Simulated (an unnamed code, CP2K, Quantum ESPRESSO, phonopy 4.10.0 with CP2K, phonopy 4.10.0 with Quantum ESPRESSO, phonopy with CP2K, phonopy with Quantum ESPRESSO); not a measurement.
**CeSnS3 (Pm-3m): zone-centre modes from displaced atoms**

Is this structure of CeSnS3 (Pm-3m) stable at the zone centre, and do the programs agree?

Method: DFT PBE, scalar-relativistic, plane waves, PseudoDojo norm-conserving, 4f in core pseudopotentials (first level), in Quantum ESPRESSO 7.5.

This is a report of a sequence of runs, with most program output left out.

The structure was built from a prototype and need not be the compound's stable phase.

## 1. The starting structure

Symmetry: Pm-3m, No. 221, cubic system. The conventional cell has a = 5.312 Å, b = 5.312 Å, c = 5.312 Å, α = 90.00°, β = 90.00°, γ = 90.00°. Sn has 12 S at 3.76 Å nearest. Nearest to Ce lie 6 S at 2.66 Å. Nearest to S lie 2 Ce at 2.66 Å. Farther neighbours and most contacts between anions are not listed.

Structure file:

```cif
data_structure
_symmetry_space_group_name_H-M 'P 1'
_symmetry_Int_Tables_number 1
_cell_length_a 5.3116
_cell_length_b 5.3116
_cell_length_c 5.3116
_cell_angle_alpha 90.000
_cell_angle_beta 90.000
_cell_angle_gamma 90.000
_cell_volume 149.86
loop_
_atom_site_label
_atom_site_type_symbol
_atom_site_fract_x
_atom_site_fract_y
_atom_site_fract_z
_atom_site_occupancy
Sn1 Sn 0.00000 0.00000 0.00000 1
Ce2 Ce 0.50000 0.50000 0.50000 1
S3 S 0.50000 0.50000 0.00000 1
S4 S 0.50000 0.00000 0.50000 1
S5 S 0.00000 0.50000 0.50000 1
```

## 2. A probe with smearing

A cheap run with smearing and empty bands tells whether the crystal has a gap, which sets the smearing width and the k meshes later on.

This step: DFT PBE, scalar-relativistic, plane waves, norm-conserving pseudopotentials, 4f in core (unnamed code).

Contents of input.yaml:

```yaml
crystal:
  lattice:
    - [5.3116, 0.0, 0.0]
    - [0.0, 5.3116, 0.0]
    - [0.0, 0.0, 5.3116]
  atoms:
    - { symbol: Sn, position: [0.0, 0.0, 0.0] }
    - { symbol: Ce, position: [0.5, 0.5, 0.5] }
    - { symbol: S, position: [0.5, 0.5, 0.0] }
    - { symbol: S, position: [0.5, 0.0, 0.5] }
    - { symbol: S, position: [0.0, 0.5, 0.5] }
kpoints:
  mp_grid: { grid: [4, 4, 4] }
hamiltonian:
  xc: pbe
  pseudopotentials:
    kind: nc
    paw: { Ce: "pseudopotentials/pbe/nc/lanthanide_3plus/Ce.nc.paw" }
scf:
  occupations: { method: gaussian, width: 0.1 }
output:
  forces: true
  stress: true
  eigenvalues: true
```

Launch:

```sh
$ dft run input.yaml --threads 4 --pin off --max-ram 9216MiB --backend cpu --events-out ev --progress --plain --runs-dir out
```

Elapsed: 4.1 s, on 4 threads of Arm Neoverse V1, shared host; peak memory 0.73 GiB; 16 s of CPU time.

Worked out from the results:

* pressure: 4.134 GPa
* volume per atom: 29.97 Å³
* gap on the k-mesh: 0 eV

No gap opens on this mesh, so smearing is kept; the start stands at 4.1 GPa.

## 3. The level's own cell, Quantum ESPRESSO PBE

A level has its own equilibrium cell, which is sought here; levels that aren't relaxed below take the first one's cell. Plane waves with 4f in core potentials: the basis doesn't move with the atoms and converges with the cutoff.

This step: DFT PBE, scalar-relativistic, plane waves, PseudoDojo norm-conserving, 4f in core pseudopotentials (Quantum ESPRESSO 7.5).

Contents of relax.py:

```python
import os
import numpy as np
from ase.io import read, write
from ase.calculators.espresso import Espresso, EspressoProfile
from ase.constraints import FixSymmetry
from ase.optimize import BFGS
from ase.filters import FrechetCellFilter

def calculator(label):
    return Espresso(profile=EspressoProfile(command='mpirun -n 4 pw.x -nk 4', pseudo_dir=os.path.abspath('pseudo')), directory=label,
                    pseudopotentials={'Sn': 'Sn.upf', 'Ce': 'Ce.upf', 'S': 'S.upf'}, kpts=(8, 8, 8),
                    input_data=dict(ecutwfc=75.0, ecutrho=300.0, occupations='smearing', smearing='fd', degauss=0.00735, conv_thr=1e-10,
                                    mixing_beta=0.7, electron_maxstep=200, tprnfor=True, tstress=True, disk_io='none'))

atoms = read('POSCAR')
atoms.set_constraint(FixSymmetry(atoms, symprec=1e-3))
atoms.calc = calculator('relax')
opt = BFGS(FrechetCellFilter(atoms), trajectory='relax.traj')
if not opt.run(fmax=0.002, steps=80):
    raise RuntimeError('relaxation not converged')
print('cell', atoms.cell.cellpar().round(4), 'volume per atom', round(atoms.get_volume() / len(atoms), 4))
```

Contents of POSCAR:

```
Sn Ce S 
 1.0000000000000000
     5.3116000000000003    0.0000000000000000    0.0000000000000000
     0.0000000000000000    5.3116000000000003    0.0000000000000000
     0.0000000000000000    0.0000000000000000    5.3116000000000003
 Sn  Ce  S  
   1   1   3
Direct
  0.0000000000000000  0.0000000000000000  0.0000000000000000
  0.5000000000000000  0.5000000000000000  0.5000000000000000
  0.5000000000000000  0.5000000000000000  0.0000000000000000
  0.5000000000000000  0.0000000000000000  0.5000000000000000
  0.0000000000000000  0.5000000000000000  0.5000000000000000
```

Launch:

```sh
$ python relax.py
```

Relaxation path:

```tsv
step	energy less that of the first step (eV)	volume (Å³)
1	0.0000	149.86
2	-0.0297	150.95
3	-0.2007	164.09
4	-0.2016	165.09
5	-0.2016	165.16
```

```tsv
conventional cell, symmetrised	before	after	change
a (Å)	5.312	5.487	+3.3 %
b (Å)	5.312	5.487	+3.3 %
c (Å)	5.312	5.487	+3.3 %
volume (Å³/atom)	29.97	33.03	+10.2 %
```

Final coordinates:

```
CELL_PARAMETERS angstrom
5.48663 0.00000 0.00000
0.00000 5.48663 0.00000
0.00000 0.00000 5.48663
ATOMIC_POSITIONS crystal
Sn 0.00000 0.00000 0.00000
Ce 0.50000 0.50000 0.50000
S 0.50000 0.50000 0.00000
S 0.50000 0.00000 0.50000
S 0.00000 0.50000 0.50000
```

Worked out from the results:

* volume per atom: 33.03 Å³

The cutoff is raised for this step, since the stress converges more slowly than the forces and a low one would shrink the cell.

## 4. Forces on displaced atoms, Quantum ESPRESSO PBE (own cell)

At the zone centre all cells move alike, so single atoms of the unit cell are moved, by 0.01 Å along the few directions that symmetry leaves unlike.

Contents of forces.py:

```python
import os
import numpy as np
from ase.io import read, write
from ase.calculators.espresso import Espresso, EspressoProfile
from glob import glob

def calculator(label):
    return Espresso(profile=EspressoProfile(command='mpirun -n 4 pw.x -nk 4', pseudo_dir=os.path.abspath('pseudo')), directory=label,
                    pseudopotentials={'Sn': 'Sn.upf', 'Ce': 'Ce.upf', 'S': 'S.upf'}, kpts=(8, 8, 8),
                    input_data=dict(ecutwfc=64.0, ecutrho=256.0, occupations='smearing', smearing='fd', degauss=0.00735, conv_thr=1e-10,
                                    mixing_beta=0.7, electron_maxstep=200, tprnfor=True, tstress=False, disk_io='none'))

forces = []
for name in sorted(glob('POSCAR-*')):
    atoms = read(name, format='vasp')
    atoms.calc = calculator(name.replace('POSCAR', 'disp'))
    forces.append(atoms.get_forces())
    print(name, 'energy', round(atoms.get_potential_energy(), 6), 'eV  largest force', round(float(abs(forces[-1]).max()), 5), 'eV/A', flush=True)
np.save('forces.npy', np.array(forces))
```

Contents of POSCAR:

```
Sn Ce S 
 1.0000000000000000
     5.4866342000000010    0.0000000000000000    0.0000000000000000
     0.0000000000000000    5.4866342000000010    0.0000000000000000
     0.0000000000000000    0.0000000000000000    5.4866342000000010
 Sn  Ce  S  
   1   1   3
Direct
  0.0000000000000000  0.0000000000000000  0.0000000000000000
  0.5000000000000000  0.5000000000000000  0.5000000000000000
  0.5000000000000000  0.5000000000000000  0.0000000000000000
  0.5000000000000000  0.0000000000000000  0.5000000000000000
  0.0000000000000000  0.5000000000000000  0.5000000000000000
```

Contents of displace.py:

```python
import phonopy
from phonopy.interface.calculator import read_crystal_structure, write_supercells_with_displacements

cell, info = read_crystal_structure('POSCAR', interface_mode='vasp')
ph = phonopy.Phonopy(cell, supercell_matrix=[1, 1, 1], primitive_matrix='P')
ph.generate_displacements(distance=0.01)
write_supercells_with_displacements('vasp', ph.supercell, ph.supercells_with_displacements)
ph.save('phonopy_disp.yaml')
print(len(ph.supercells_with_displacements), 'displaced supercells of', len(ph.supercell), 'atoms')
```

Launch:

```sh
$ python displace.py
$ python forces.py
```

The largest force components lie between 0.031 and 0.096 eV/Å.

## 5. Force constants by phonopy, Quantum ESPRESSO PBE (own cell)

Forces over shifts give the constants, symmetry fills in the rest, and the drift of the forces is removed so that the acoustic modes vanish at Γ.

Contents of phonons.py:

```python
import numpy as np
import phonopy

ph = phonopy.load('phonopy_disp.yaml', produce_fc=False, is_nac=False)
f = np.load('forces.npy')
ph.forces = f - f.mean(axis=1, keepdims=True)
ph.produce_force_constants()
ph.symmetrize_force_constants()
ph.run_qpoints([[0, 0, 0]])
print('THz', np.round(ph.qpoints.frequencies[0], 3))
ph.set_irreps([0, 0, 0], degeneracy_tolerance=0.05)
ph.show_irreps()
```

Launch:

```sh
$ python phonons.py
```

Worked out from the results:

```yaml
highest_optical_zone_centre_mode_no_lo_to_term: 334.4 cm⁻¹
lowest_optical_zone_centre_mode: -139.3 cm⁻¹
```

No LO-TO term; unit eigenvectors of the mass-weighted matrix. Modes at Γ, with each element's share of the kinetic energy (negative means imaginary):

```tsv
mode	frequency (cm⁻¹)	symmetry	Sn %	Ce %	S %
1	-139.3	T1u	35	0	65
2	-139.3	T1u	35	0	65
3	-139.3	T1u	35	0	65
4	-127.0	T2u	0	0	100
5	-127.0	T2u	0	0	100
6	-127.0	T2u	0	0	100
7	-23.0	T1u	31	46	23
8	-23.0	T1u	31	46	23
9	-23.0	T1u	31	46	23
10	0.0	T1u	33	39	27
11	0.0	T1u	33	39	27
12	0.0	T1u	33	39	27
13	334.4	T1u	0	14	86
14	334.4	T1u	0	14	86
15	334.4	T1u	0	14	86
```

Displacements in mode 3 (-139.3 cm⁻¹), the largest set to 1:
```
Sn1  0.00  0.54  0.23
Ce2  0.00  0.02  0.01
S3   0.00 -1.00 -0.04
S4   0.00 -0.10 -0.43
S5   0.00 -1.00 -0.43
```

Displacements in mode 6 (-127.0 cm⁻¹), the largest set to 1:
```
Sn1  0.00  0.00  0.00
Ce2  0.00  0.00  0.00
S3   0.02  1.00  0.00
S4  -0.02  0.00 -0.60
S5   0.00 -1.00  0.60
```

The lowest optical mode at Γ is imaginary, 139i cm⁻¹.

## 6. Displaced cells, CP2K GFN1-xTB

Extended tight binding keeps a minimal basis and fitted matrix elements, to save cost against DFT; its parameters were fitted to molecules.

This step: GFN1-xTB tight binding, periodic (CP2K 2026.2).

Contents of forces.py:

```python
import os
import numpy as np
from ase.io import read, write
from ase.calculators.cp2k import CP2K
from glob import glob

INP = '''&FORCE_EVAL
 &DFT
  &QS
   METHOD xTB
   EPS_DEFAULT 1E-12
   &XTB
    GFN_TYPE 1
    DO_EWALD T
    CHECK_ATOMIC_CHARGES F
   &END
  &END
  &POISSON
   &EWALD
    EWALD_TYPE SPME
    ALPHA 1.0
    GMAX 75
   &END
  &END
  &KPOINTS
   SCHEME MONKHORST-PACK 8 8 8
   GAMMA_CENTERED T
  &END
  &SCF
   EPS_SCF 1E-6
   SCF_GUESS ATOMIC
   ADDED_MOS 10
   &DIAGONALIZATION
   &END
   &MIXING
    METHOD BROYDEN_MIXING
    ALPHA 0.2
    NBUFFER 10
   &END
   &SMEAR
    METHOD FERMI_DIRAC
    ELECTRONIC_TEMPERATURE 1160
   &END
  &END
 &END
&END'''

def calculator(label):
    return CP2K(command='mpirun -n 4 cp2k.psmp -s', label=label, xc=None, basis_set=None, basis_set_file=None, potential_file=None,
                pseudo_potential=None, cutoff=None, max_scf=200, poisson_solver=None, stress_tensor=False, print_level='MEDIUM', inp=INP)

forces = []
for name in sorted(glob('POSCAR-*')):
    atoms = read(name, format='vasp')
    atoms.calc = calculator(name.replace('POSCAR', 'disp'))
    forces.append(atoms.get_forces())
    print(name, 'energy', round(atoms.get_potential_energy(), 6), 'eV  largest force', round(float(abs(forces[-1]).max()), 5), 'eV/A', flush=True)
    atoms.calc.close()
np.save('forces.npy', np.array(forces))
```

POSCAR is that of step 4.

Changes to displace.py since step 4:

```diff
@@ -5,3 +5,3 @@
 ph = phonopy.Phonopy(cell, supercell_matrix=[1, 1, 1], primitive_matrix='P')
-ph.generate_displacements(distance=0.01)
+ph.generate_displacements(distance=0.03)
 write_supercells_with_displacements('vasp', ph.supercell, ph.supercells_with_displacements)
```

Launch:

```sh
$ python displace.py
$ python forces.py
```

Worked out from the results:

| Item | Value |
| --- | --- |
| net force left over, by displaced cell | 0, 0, 0 eV/Å |

The largest force components lie between 0.13 and 0.20 eV/Å.

## 7. Force constants by phonopy, CP2K GFN1-xTB

phonons.py is that of step 5.

Launch:

```sh
$ python phonons.py
```

Worked out from the results:

```
highest optical zone-centre mode (no LO-TO term) : 242.3 cm⁻¹
lowest optical zone-centre mode                  : -205.9 cm⁻¹
```

No LO-TO term; unit eigenvectors of the mass-weighted matrix. Modes at Γ, with each element's share of the kinetic energy (negative means imaginary):

```tsv
mode	frequency (cm⁻¹)	symmetry	Sn %	Ce %	S %
1	-205.9	T1u	40	0	59
2	-205.9	T1u	40	0	59
3	-205.9	T1u	40	0	59
4	-158.9	T2u	0	0	100
5	-158.9	T2u	0	0	100
6	-158.9	T2u	0	0	100
7	0.0	T1u	33	39	27
8	0.0	T1u	33	39	27
9	0.0	T1u	33	39	27
10	89.2	T1u	26	50	24
11	89.2	T1u	26	50	24
12	89.2	T1u	26	50	24
13	242.3	T1u	0	11	89
14	242.3	T1u	0	11	89
15	242.3	T1u	0	11	89
```

Displacements in mode 2 (-205.9 cm⁻¹), the largest set to 1:
```
Sn1  0.00 -0.05  0.61
Ce2  0.00  0.00 -0.03
S3   0.00  0.08 -0.11
S4   0.00  0.01 -1.00
S5   0.00  0.08 -1.00
```

Displacements in mode 14 (242.3 cm⁻¹), the largest set to 1:
```
Sn1  0.00  0.00 -0.03
Ce2  0.00 -0.01 -0.17
S3   0.00  0.00  1.00
S4   0.00  0.04 -0.08
S5   0.00  0.00 -0.08
```

The highest optical mode goes from 334 cm⁻¹ in the first level to 242 cm⁻¹ in the same cell, which was relaxed with PBE and not with GFN1-xTB.

## 8. Side by side: Quantum ESPRESSO PBE PseudoDojo 64 (own cell) and CP2K GFN1-xTB

Both runs label their modes, so like is set beside like.

Worked out from the results:

* root-mean-square difference: 81.43 cm⁻¹
* largest difference: 112.2 cm⁻¹

Optical modes, paired by symmetry label. Frequencies side by side, by row:

```tsv
q (reciprocal lattice)	mode	Quantum ESPRESSO PBE PseudoDojo 64 (own cell) (cm⁻¹)	CP2K GFN1-xTB (cm⁻¹)
0 0 0	1	-139.3	-205.9
0 0 0	2	-139.3	-205.9
0 0 0	3	-139.3	-205.9
0 0 0	4	-127	-158.9
0 0 0	5	-127	-158.9
0 0 0	6	-127	-158.9
0 0 0	7	-23	89.19
0 0 0	8	-23	89.19
0 0 0	9	-23	89.19
0 0 0	13	334.4	242.3
0 0 0	14	334.4	242.3
0 0 0	15	334.4	242.3
```

The largest difference on the solved modes is 112.2 cm⁻¹, 34 % of the first level's highest frequency, on a mode that goes from 23i to 89 cm⁻¹.

## 9. The ladder

Results are set side by side.

Optical modes at the zone centre, no LO-TO term. Levels:

```tsv
level	volume (Å³/atom)	highest (cm⁻¹)	median (cm⁻¹)	lowest optical (cm⁻¹)	imaginary modes
Quantum ESPRESSO PBE PseudoDojo 64 (own cell)	33.03	334.4	-75	-139.3	9
CP2K GFN1-xTB	33.03	242.3	-34.9	-205.9	6
```

The highest mode spans 242.3 to 334.4 cm⁻¹ over the rows.

## 10. Results

| Property | Result |
| --- | --- |
| space group after relaxation | Pm-3m |
| highest and lowest optical mode, Quantum ESPRESSO PBE PseudoDojo 64 (own cell) | 334 and -139 cm⁻¹ |
| highest and lowest optical mode, CP2K GFN1-xTB | 242 and -206 cm⁻¹ |
| highest optical zone-centre mode (no LO-TO term) (first level) | 334.4 cm⁻¹ |

What this shows: With Quantum ESPRESSO PBE the optical modes of CeSnS3 at the zone centre run from 139i to 334 cm⁻¹, so the structure is a saddle point at this level. In the first level's cell, CP2K GFN1-xTB misses Quantum ESPRESSO PBE PseudoDojo 64 by 24 % of its highest frequency (root mean square). Imaginary modes count as negative numbers here; near zero a small change of the force constants moves a frequency far, so these shares overstate differences in soft modes and another measure could rank the levels otherwise. Every level has imaginary modes at the zone centre, so this structure is a saddle point. Fitted and semiempirical models are trusted only near the systems that they were fitted to. These are harmonic frequencies at zero temperature: anharmonic shifts and linewidths and thermal expansion are left out. Spin-orbit coupling is left out, which can matter for the heavy elements here. In a metal the frequencies hang on the k mesh and the smearing, most of all near Kohn anomalies. The 4f electrons are frozen in the core as for a trivalent ion, so their moments and any magnetic order are left out. The structure is a hypothetical one, built on a prototype. The electrons are smeared by 0.0999611 eV in the forces, which acts like an electron temperature; in a metal or semimetal, modes can move by several per cent with it and with the k mesh.

[Host names and launcher messages were left out of these logs when they were recorded.]

[Logs are printed without paths, hosts, clocks, repeated set-up lines and the standing remarks that a program may print on its own settings, such as how far it seeks lower states.]

[Hosts, paths, dates, database ids (printed as entryN), source tags and the programs' standing remarks are cut or masked in the printed files.]
